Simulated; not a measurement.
# Offsets and T(E) for NaMgF3/KMgF3, part 3 of 6

Aim: the band alignment of NaMgF3/KMgF3 and what a thin layer of the second crystal passes. The lead is NaMgF3 perovskite(001) and the layer set into it KMgF3 perovskite(001), on a common net of side 3.93 Å (+0.0 % and -3.0 % against typed lattice constants near PBE's). Layer spacings come from each crystal relaxed along the normal on that net, and the joins take the mean spacing. The first steps treat the bulk crystals alone. r2SCAN has lattice constants of its own, so the true strain differs.

r2SCAN DFT, plane waves, PAW files (the session's first sound run).

So far. Step 3 (The bulk crystal and its band edges, strain 0, crystal …): The searched edges give 6.98 eV, as on the mesh. Step 5 (Band edges, strain -0.0296, crystal KMgF3 …): The searched edges give 8.43 eV, as on the mesh.

The structure was built from a prototype and need not be the compound's stable phase.

### 6. T(E) of the stack, stack NaMgF3 10 / KMgF3 2, barrier thickness 3.97 Å

This step: r2SCAN DFT, plane waves, PAW files; ballistic transmission by layer matching, the first crystal as both leads.

System of this step: NaMgF3 (10) / KMgF3 (2). The cell holds 30 atoms: 18 F, 6 Mg, 5 Na and 1 K. Cell: a = 3.930 Å, b = 3.930 Å, c = 23.355 Å, α = 90.0°, β = 90.0°, γ = 90.0°. Regions: 0: NaMgF3, 25 atoms (15 F, 5 Mg and 5 Na); 1: KMgF3, 5 atoms (3 F, 1 Mg and 1 K). The structure's axis is c.

The layer is set into the first crystal, whose middle serves as both leads. T(E) is solved over a window about the lead's gap, at the wavevectors (0, 0) and (0.5, 0.5).

input.yaml reads:

```yaml
crystal:
  lattice:
    - [3.93, 0.0, 0.0]
    - [0.0, 3.93, 0.0]
    - [0.0, 0.0, 23.355036487]
  atoms:
    - { symbol: F, position: [0.5, 0.0, 0.0] }
    - { symbol: F, position: [0.0, 0.5, 0.0] }
    - { symbol: Mg, position: [0.5, 0.5, 0.0] }
    - { symbol: F, position: [0.5, 0.5, 0.0828297225] }
    - { symbol: Na, position: [0.0, 0.0, 0.0828297225] }
    - { symbol: F, position: [0.5, 0.0, 0.165659445] }
    - { symbol: F, position: [0.0, 0.5, 0.165659445] }
    - { symbol: Mg, position: [0.5, 0.5, 0.165659445] }
    - { symbol: F, position: [0.5, 0.5, 0.2484891675] }
    - { symbol: Na, position: [0.0, 0.0, 0.2484891675] }
    - { symbol: F, position: [0.5, 0.0, 0.33131889] }
    - { symbol: F, position: [0.0, 0.5, 0.33131889] }
    - { symbol: Mg, position: [0.5, 0.5, 0.33131889] }
    - { symbol: F, position: [0.5, 0.5, 0.4141486125] }
    - { symbol: Na, position: [0.0, 0.0, 0.4141486125] }
    - { symbol: F, position: [0.5, 0.0, 0.496978335] }
    - { symbol: F, position: [0.0, 0.5, 0.496978335] }
    - { symbol: Mg, position: [0.5, 0.5, 0.496978335] }
    - { symbol: F, position: [0.5, 0.5, 0.5798080575] }
    - { symbol: Na, position: [0.0, 0.0, 0.5798080575] }
    - { symbol: F, position: [0.5, 0.0, 0.66263778] }
    - { symbol: F, position: [0.0, 0.5, 0.66263778] }
    - { symbol: Mg, position: [0.5, 0.5, 0.66263778] }
    - { symbol: F, position: [0.5, 0.5, 0.7454675025] }
    - { symbol: Na, position: [0.0, 0.0, 0.7454675025] }
    - { symbol: F, position: [0.5, 0.0, 0.8298080575] }
    - { symbol: F, position: [0.0, 0.5, 0.8298080575] }
    - { symbol: Mg, position: [0.5, 0.5, 0.8298080575] }
    - { symbol: F, position: [0.5, 0.5, 0.915659445] }
    - { symbol: K, position: [0.0, 0.0, 0.915659445] }
kpoints:
  mp_grid: { grid: [6, 6, 1] }
scf:
  occupations: { method: fixed }
  max_iter: 120
hamiltonian:
  xc: r2scan
output:
  eigenvalues: true
  transmission:
    leads: [[10, 15]]
    kpoints: [[0.0, 0.0], [0.5, 0.5]]
    e_range: [-1.5, 9.0]
    de: 0.13
  write_potential: true
  write_density: true
  volumetric_format: npy
```

On the command line:

```console
$ dft run input.yaml --threads 4 --pin off --max-ram 20480MiB --backend cpu --events-out ev --progress --plain --runs-dir out
```

Numbers of over 12 decimals in the logs are rounded to 6 here.

The log of the run:

```text
[...]
Crystal: 30 atoms, lattice volume = 360.716 Å³
Basis set: ecut = 500 eV, 9117 PW (Γ), exchange–correlation on 120×120×720 points (64 copies of the dense FFT grid, shifted against one another)
Bands: 150, of which v1, the nominal top of the filled ones, is band 120 counted from 1 (119 counted from 0)
Symmetry: 8 space group operations
[...]
k-points: 10 of 36
[...]
SCF iter   1: F=—  HF=-35171.191147 eV  |F-HF|=—  |Δ(HF+E_count)|=         —  Δρ=8.87e-3  dr2=1.91e-1  dr2_τ=6.00e-1  ethr=1.77e-3  ⟨swp⟩=4.7  Hψ=5079  notcnv=0  defer=267
[...]
SCF iter   7: F=-35171.781021 eV  HF=-35171.781022 eV  |F-HF|=2.98e-8  |Δ(HF+E_count)|=   8.76e-8  Δρ=6.66e-6  dr2=9.72e-8  dr2_τ=1.30e-8  ethr=4.17e-11  ⟨swp⟩=15.4  Hψ=8515  notcnv=0
SCF 1 converged in 7 iterations: F = -35171.781021 eV  dr2 = 9.72e-8
[...]
transmission: 14 of 74 steps passed
transmission: 22 of 74 steps passed
[...]
transmission: 74 of 74 steps passed
SCF converged after 7 iterations
Free energy (F): -35171.781021 eV
[...]
Internal energy: -35171.781021 eV  (E = F + TS)
E sigma→0 (E₀):  -35171.781021 eV
Fermi energy:    1.389855 eV
[...]
--- Band table (eV; the first three rows and the last of 10) ---
  k-point 0: bands = [... 116 lower, 0.9264, 0.9590, 0.9830, 0.9830, 8.4638, 8.8583, 9.1879, 10.1104, ... 26 higher]
  k-point 1: bands = [... 116 lower, 0.9190, 0.9309, 0.9492, 0.9530, 8.9189, 9.2716, 9.5984, 10.4314, ... 26 higher]
  k-point 2: bands = [... 116 lower, 0.9326, 1.1605, 1.1729, 1.2450, 10.0807, 10.3539, 10.6573, 11.3063, ... 26 higher]
  k-point 9: bands = [... 116 lower, 1.3754, 1.3785, 1.3899, 1.3899, 12.9215, 12.9601, 12.9851, 13.0304, ... 26 higher]
--- Transmission ---
  basis      : 161 plane waves across, 37 finite elements along
  points     : 2, as listed
  energies   : 81 from -1.500000 to 8.900000 eV about the Fermi level, 0.130000 eV apart; the leads are filled to 3.536962 eV, and channels, transmission and decay are at 3.570000 eV
  crystal 0  : F3Na1Mg1, at the sites [10, 15], period 3.8690 Å, over 19.34 Å; its Hamiltonian steps by up to 4.2 meV
    offset         : up to 0.0000 Å between an atom of the period and one for which it stands
    channels       : 0.000000e0 a spin
    conductance    : none, the energies end too early or step too widely for 300 K: set another output.transmission.e_range or a lower de, or, where they end at an eighth of basis.ecutwfc, a higher one
    slowest decay  : 0.5547 /Å at (0.0000, 0.0000)
  junction   : crystal 0 to crystal 0, 9.40 to 28.89 Å
    transmission   : 0.000000e0 a spin
[...]
```

Wall time 53 s (4 threads of Arm Neoverse V1, shared host); peak memory 2.2 GiB.

This step gave:

```
free energy                                     : -35171.7810 eV
Fermi energy                                    : 1.390 eV
gap on the k-mesh                               : 7.074 eV
potential step in the lower lead                : 4.2 meV
slowest decay in the lead, at its filling level : 0.5547 Å⁻¹
```

One spin. Table of transmission, mean over the listed wavevectors by energy, zero at the highest filled level on the SCF mesh:

energy (eV), transmission, mean over the listed wavevectors and a bar:
```
    -1.50       1.26 ##############
    -1.24       0.95 ##########
    -0.98       1.64 ##################
    -0.72       2.76 ##############################
    -0.33       0.98 ###########
    -0.07       0.96 ##########
     0.06       0.00 
     0.19       0.00 
     0.45       0.00 
     0.71       0.00 
     0.97       0.00 
     1.36       0.00 
     1.62       0.00 
     1.88       0.00 
     2.14       0.00 
     2.40       0.00 
     2.66       0.00 
     3.05       0.00 
     3.31       0.00 
     3.57       0.00 
     3.83       0.00 
     4.09       0.00 
     4.35       0.00 
     4.74       0.00 
     5.00       0.00 
     5.26       0.00 
     5.52       0.00 
     5.78       0.00 
     6.04       0.00 
     6.43       0.00 
     6.69       0.00 
     6.95       0.00 
     7.21       0.06 #
     7.47       0.11 #
     7.73       0.14 ##
     8.12       0.18 ##
     8.38       0.21 ##
     8.64       0.23 ##
     8.90       0.24 ###
```

Lower lead, k parallel (0, 0); values up to 1.5 1/Å, a degenerate pair printed once or twice; energies at which all values exceed this have no row. Im kz of the slowest decaying states against energy, zero at the highest filled level on the SCF mesh:

| energy (eV) | decay 1 (Å⁻¹) | decay 2 (Å⁻¹) | decay 3 (Å⁻¹) | decay 4 (Å⁻¹) |
| --- | --- | --- | --- | --- |
| -1.50 | 0.315 | 0.698 | 0.925 | - |
| -1.11 | 0.483 | 0.954 | - | - |
| -0.72 | 0.976 | 1.27 | - | - |
| -0.20 | 0.237 | 0.418 | 0.582 | 0.997 |
| 0.06 | 0.326 | 0.545 | 0.670 | 1.00 |
| 0.19 | 0.358 | 0.592 | 0.703 | 1.01 |
| 0.58 | 0.430 | 0.699 | 0.776 | 1.02 |
| 0.97 | 0.479 | 0.777 | 0.826 | 1.02 |
| 1.36 | 0.513 | 0.839 | 0.862 | 1.03 |
| 1.88 | 0.543 | 0.897 | 0.903 | 1.03 |
| 2.27 | 0.556 | 0.915 | 0.942 | 1.03 |
| 2.66 | 0.563 | 0.928 | 0.975 | 1.03 |
| 3.05 | 0.563 | 0.938 | 1.00 | 1.03 |
| 3.44 | 0.558 | 0.945 | 1.02 | 1.03 |
| 3.96 | 0.542 | 0.949 | 1.02 | 1.05 |
| 4.35 | 0.523 | 0.950 | 1.01 | 1.07 |
| 4.74 | 0.498 | 0.949 | 1.01 | 1.09 |
| 5.13 | 0.466 | 0.946 | 1.00 | 1.10 |
| 5.52 | 0.425 | 0.941 | 0.995 | 1.11 |
| 6.04 | 0.353 | 0.932 | 0.984 | 1.12 |
| 6.43 | 0.277 | 0.923 | 0.975 | 1.13 |
| 6.82 | 0.153 | 0.913 | 0.965 | 1.14 |
| 7.21 | 0.902 | 0.954 | 1.14 | 1.27 |
| 7.60 | 0.889 | 0.941 | 1.14 | 1.25 |
| 8.12 | 0.870 | 0.923 | 1.15 | 1.22 |
| 8.51 | 0.853 | 0.908 | 1.15 | 1.20 |
| 8.90 | 0.836 | 0.891 | 1.15 | 1.18 |

Lower lead, k parallel (0.5, 0.5); values up to 1.5 1/Å, a degenerate pair printed once or twice; energies at which all values exceed this have no row. Table of Im kz of the slowest decaying states by energy, zero at the highest filled level on the SCF mesh:

| energy (eV) | decay 1 (Å⁻¹) | decay 2 (Å⁻¹) | decay 3 (Å⁻¹) | decay 4 (Å⁻¹) |
| --- | --- | --- | --- | --- |
| -1.500 | 0.799 | 1.27 | - | - |
| -0.980 | 0.312 | 0.904 | 1.07 | - |
| -0.460 | 0.559 | 0.966 | 1.31 | 1.41 |
| 0.060 | 0.160 | 0.705 | 0.839 | 1.01 |
| 0.450 | 0.451 | 0.787 | 1.03 | 1.29 |
| 0.970 | 0.651 | 0.871 | 1.05 | 1.44 |
| 1.490 | 0.796 | 0.936 | 1.06 | 1.42 |
| 2.010 | 0.918 | 0.986 | 1.06 | 1.39 |
| 2.530 | 1.02 | 1.03 | 1.07 | 1.37 |
| 3.050 | 1.05 | 1.06 | 1.14 | 1.35 |
| 3.440 | 1.06 | 1.07 | 1.24 | 1.34 |
| 3.960 | 1.05 | 1.08 | 1.33 | 1.38 |
| 4.480 | 1.04 | 1.09 | 1.31 | - |
| 5.000 | 1.02 | 1.09 | 1.30 | 1.47 |
| 5.520 | 1.00 | 1.09 | 1.29 | 1.34 |
| 6.040 | 0.984 | 1.09 | 1.25 | 1.28 |
| 6.560 | 0.960 | 1.08 | 1.18 | 1.26 |
| 6.950 | 0.941 | 1.07 | 1.13 | 1.25 |
| 7.470 | 0.913 | 1.06 | 1.07 | 1.24 |
| 7.990 | 0.881 | 1.01 | 1.04 | 1.23 |
| 8.510 | 0.845 | 0.949 | 1.02 | 1.21 |

At the listed wavevectors the lead's channels close after -0.07 eV and open again at +7.08 eV (grid energies). At +7.28 eV, 0.2 eV over the upper of these grid energies, the mean transmission is 0.074, and at -0.27 eV it is 0.99. In the worse lead the potential repeats within 4.2 meV, which the program lets pass.

### 7. Transmission through the layer, stack NaMgF3 10 / KMgF3 4, barrier thickness 7.99 Å

System of this step: NaMgF3 (10) / KMgF3 (4). The cell holds 35 atoms: 21 F, 7 Mg, 5 Na and 2 K. Its edges and angles: a = 3.930 Å, b = 3.930 Å, c = 27.365 Å, α = 90.0°, β = 90.0°, γ = 90.0°. Regions: 0: NaMgF3, 25 atoms (15 F, 5 Mg and 5 Na); 1: KMgF3, 10 atoms (6 F, 2 Mg and 2 K). The structure's axis is c.

A thicker layer on the same net, with the same lead.

input.yaml reads:

```yaml
crystal:
  lattice:
    - [3.93, 0.0, 0.0]
    - [0.0, 3.93, 0.0]
    - [0.0, 0.0, 27.365161061]
  atoms:
    - { symbol: F, position: [0.5, 0.0, 0.0] }
    - { symbol: F, position: [0.0, 0.5, 0.0] }
    - { symbol: Mg, position: [0.5, 0.5, 0.0] }
    - { symbol: F, position: [0.5, 0.5, 0.0706917524] }
    - { symbol: Na, position: [0.0, 0.0, 0.0706917524] }
    - { symbol: F, position: [0.5, 0.0, 0.1413835049] }
    - { symbol: F, position: [0.0, 0.5, 0.1413835049] }
    - { symbol: Mg, position: [0.5, 0.5, 0.1413835049] }
    - { symbol: F, position: [0.5, 0.5, 0.2120752573] }
    - { symbol: Na, position: [0.0, 0.0, 0.2120752573] }
    - { symbol: F, position: [0.5, 0.0, 0.2827670098] }
    - { symbol: F, position: [0.0, 0.5, 0.2827670098] }
    - { symbol: Mg, position: [0.5, 0.5, 0.2827670098] }
    - { symbol: F, position: [0.5, 0.5, 0.3534587622] }
    - { symbol: Na, position: [0.0, 0.0, 0.3534587622] }
    - { symbol: F, position: [0.5, 0.0, 0.4241505147] }
    - { symbol: F, position: [0.0, 0.5, 0.4241505147] }
    - { symbol: Mg, position: [0.5, 0.5, 0.4241505147] }
    - { symbol: F, position: [0.5, 0.5, 0.4948422671] }
    - { symbol: Na, position: [0.0, 0.0, 0.4948422671] }
    - { symbol: F, position: [0.5, 0.0, 0.5655340195] }
    - { symbol: F, position: [0.0, 0.5, 0.5655340195] }
    - { symbol: Mg, position: [0.5, 0.5, 0.5655340195] }
    - { symbol: F, position: [0.5, 0.5, 0.636225772] }
    - { symbol: Na, position: [0.0, 0.0, 0.636225772] }
    - { symbol: F, position: [0.5, 0.0, 0.7082069577] }
    - { symbol: F, position: [0.0, 0.5, 0.7082069577] }
    - { symbol: Mg, position: [0.5, 0.5, 0.7082069577] }
    - { symbol: F, position: [0.5, 0.5, 0.7814775765] }
    - { symbol: K, position: [0.0, 0.0, 0.7814775765] }
    - { symbol: F, position: [0.5, 0.0, 0.8547481954] }
    - { symbol: F, position: [0.0, 0.5, 0.8547481954] }
    - { symbol: Mg, position: [0.5, 0.5, 0.8547481954] }
    - { symbol: F, position: [0.5, 0.5, 0.9280188143] }
    - { symbol: K, position: [0.0, 0.0, 0.9280188143] }
kpoints:
  mp_grid: { grid: [6, 6, 1] }
scf:
  occupations: { method: fixed }
  max_iter: 120
hamiltonian:
  xc: r2scan
output:
  eigenvalues: true
  transmission:
    leads: [[10, 15]]
    kpoints: [[0.0, 0.0], [0.5, 0.5]]
    e_range: [-1.5, 9.0]
    de: 0.13
  write_potential: true
  write_density: true
  volumetric_format: npy
  elf: true
```

The log of the run:

```text
[...]
Crystal: 35 atoms, lattice volume = 422.652 Å³
Basis set: ecut = 500 eV, 10667 PW (Γ), exchange–correlation on 120×120×800 points (64 copies of the dense FFT grid, shifted against one another)
Bands: 175, of which v1, the nominal top of the filled ones, is band 140 counted from 1 (139 counted from 0)
Symmetry: 8 space group operations
[...]
k-points: 10 of 36
[...]
SCF iter   1: F=—  HF=-41078.421379 eV  |F-HF|=—  |Δ(HF+E_count)|=         —  Δρ=8.74e-3  dr2=2.20e-1  dr2_τ=7.02e-1  ethr=1.77e-3  ⟨swp⟩=4.7  Hψ=5904  notcnv=0  defer=320
[...]
SCF iter   8: F=-41079.108691 eV  HF=-41079.108691 eV  |F-HF|=3.65e-9  |Δ(HF+E_count)|=  7.28e-10  Δρ=1.27e-6  dr2=6.85e-9  dr2_τ=8.17e-10  ethr=3.57e-11  ⟨swp⟩=3.7  Hψ=3922  notcnv=0
SCF 1 converged in 8 iterations: F = -41079.108691 eV  dr2 = 6.85e-9
[...]
transmission: 14 of 90 steps passed
transmission: 22 of 90 steps passed
[...]
transmission: 90 of 90 steps passed
SCF converged after 8 iterations
Free energy (F): -41079.108691 eV
[...]
Internal energy: -41079.108691 eV  (E = F + TS)
E sigma→0 (E₀):  -41079.108691 eV
Fermi energy:    1.536730 eV
[...]
--- Band table (eV; the first three rows and the last of 10) ---
  k-point 0: bands = [... 136 lower, 1.0904, 1.1348, 1.1674, 1.1674, 8.6365, 8.9692, 9.4011, 10.1202, ... 31 higher]
  k-point 1: bands = [... 136 lower, 1.0921, 1.1106, 1.1244, 1.1408, 9.0889, 9.3910, 9.8079, 10.4666, ... 31 higher]
  k-point 2: bands = [... 136 lower, 1.2679, 1.2734, 1.3778, 1.3941, 10.2460, 10.4882, 10.8531, 11.3896, ... 31 higher]
  k-point 9: bands = [... 136 lower, 1.5293, 1.5308, 1.5343, 1.5367, 13.0835, 13.1124, 13.1474, 13.1580, ... 31 higher]
--- Transmission ---
  basis      : 161 plane waves across, 45 finite elements along
  points     : 2, as listed
[...]
channels       : 0.000000e0 a spin
[...]
slowest decay  : 0.5550 /Å at (0.0000, 0.0000)
  junction   : crystal 0 to crystal 0, 9.40 to 32.90 Å
    transmission   : 0.000000e0 a spin
[...]
```

The job ended after 71 s (4 threads; peak memory 2.7 GiB; 4.5 min of CPU time).

This step gave:

- free energy: -41079.1087 eV
- Fermi energy: 1.537 eV
- gap on the k-mesh: 7.100 eV
- potential step in the lower lead: 4 meV

One spin. The transmission, mean over the listed wavevectors by energy, zero at the highest filled level on the SCF mesh:

| energy (eV) | transmission, mean over the listed wavevectors |
| --- | --- |
| -1.50 | 1.81 |
| -1.24 | 0.941 |
| -0.98 | 0.980 |
| -0.72 | 2.55 |
| -0.46 | 2.25 |
| -0.33 | 1.000 |
| -0.07 | 0.923 |
| 0.06 | 0 |
| 0.19 | 0 |
| 0.45 | 0 |
| 0.71 | 0 |
| 0.97 | 0 |
| 1.36 | 0 |
| 1.62 | 0 |
| 1.88 | 0 |
| 2.14 | 0 |
| 2.40 | 0 |
| 2.66 | 0 |
| 3.05 | 0 |
| 3.31 | 0 |
| 3.57 | 0 |
| 3.83 | 0 |
| 4.09 | 0 |
| 4.35 | 0 |
| 4.74 | 0 |
| 5.00 | 0 |
| 5.26 | 0 |
| 5.52 | 0 |
| 5.78 | 0 |
| 6.04 | 0 |
| 6.43 | 0 |
| 6.69 | 0 |
| 6.95 | 0 |
| 7.21 | 0.00285 |
| 7.47 | 0.00764 |
| 7.73 | 0.0151 |
| 8.12 | 0.0377 |
| 8.38 | 0.0696 |
| 8.64 | 0.132 |
| 8.90 | 0.250 |

Electrostatic potential energy in the ca plane at fractional y = 0.000, with atoms of F and Na and K within 0.2 Å of it. With pseudopotentials it is smooth inside the atoms' cores, unlike the true potential.

Ten even steps from '0' (-50 eV) to '9' (10 eV), each cell a mean:
```
10379999985005899999830169999997103899999852
76789999998768999999986789999998767999999975
99999999999999999999999999999999999999999998
99999745999999995469999999844899999997459999
99999312699999972138999999511599999994126999
99999423799999983249999999622699999995237999
99999978999999998799999999988999999999789999
88899999999889999999988899999999888999999987
42589999997336899999862479999998425899999863
00179999984003899999720058999996001799999841
```
Columns run along c (16.0 Å, from fractional 0.20 to 0.79 of the cell; values clipped at the 3rd and 97th percentile), rows up along a (3.9 Å). Atoms in or near the plane, at fractional coordinates: Na at (0.21, 0.00), F at (0.28, 0.50), Na at (0.35, 0.00), F at (0.42, 0.50), Na at (0.49, 0.00), F at (0.57, 0.50), Na at (0.64, 0.00), F at (0.71, 0.50), K at (0.78, 0.00).

ELF in the ca plane at fractional y = 0.000, with atoms of F and Na and K within 0.2 Å of it. It is the smooth field of the valence electrons, not physical close to the nuclei.

Ten even steps from '0' (0.00) to '9' (0.80), each cell a mean:
```
00047575000001665730000027566100000475750000
21004651012200156400121003662002210146510122
87300000268862000004787400000157863000002688
99720001699996100038999840000599997200016999
69840002897797200049969951001698698300038977
89830002798997100048989950001699898300027989
98510000489984000016999720000379985100005899
54101320035530023101454200320025541013200355
00027773000000477610000016775000000277730000
00056366100001653740000037347200000563660000
```
Columns run along c (16.0 Å, from fractional 0.00 to 0.58 of the cell), rows up along a (3.9 Å). Atoms in or near the plane, at fractional coordinates: F at (0.00, 0.50), Na at (0.07, 0.00), F at (0.14, 0.50), Na at (0.21, 0.00), F at (0.28, 0.50), Na at (0.35, 0.00), F at (0.42, 0.50), Na at (0.49, 0.00), F at (0.57, 0.50).

Valence density in the ca plane at fractional y = 0.000, with atoms of F and Na and K within 0.2 Å of it. It is the smooth field of the valence electrons, not physical close to the nuclei.

Ten steps, logarithmic in the rise over the least value, from '0' (0 e/Å³) to '9' (18 e/Å³), each cell a mean:
```
89610000016985000000379730000004896100000169
34200000002431000000024300000001342000000024
00001222100000012210000000122100000012221000
00002565300000136642000002466310000025652000
00014797410000258863000003688520000147974100
00013687310000147862000002587410000136863100
00001343200000024431000001344200000013431000
11000111000110001100011100011000110001110001
67410000014763000000157520000003674100000147
99720000027996100000389840000015997200000279
```
Columns run along c (16.0 Å, from fractional 0.06 to 0.65 of the cell), rows up along a (3.9 Å). Atoms in or near the plane, at fractional coordinates: Na at (0.07, 0.00), F at (0.14, 0.50), Na at (0.21, 0.00), F at (0.28, 0.50), Na at (0.35, 0.00), F at (0.42, 0.50), Na at (0.49, 0.00), F at (0.57, 0.50), Na at (0.64, 0.00).

At the listed wavevectors the lead's channels close after -0.07 eV and open again at +7.08 eV (grid energies). At +7.28 eV, 0.2 eV over the upper of these grid energies, the mean transmission is 0.0040, and at -0.27 eV it is 1.00. In the worse lead the potential repeats within 4 meV, which the program lets pass.

(Part 3 of 6 ends here.)

[Logs are printed without paths, hosts, clocks, repeated set-up lines and the standing remarks that a program may print on its own settings, such as how far it seeks lower states.]

[Hosts, paths, dates, database ids (printed as entryN), source tags and the programs' standing remarks are cut or masked in the printed files.]
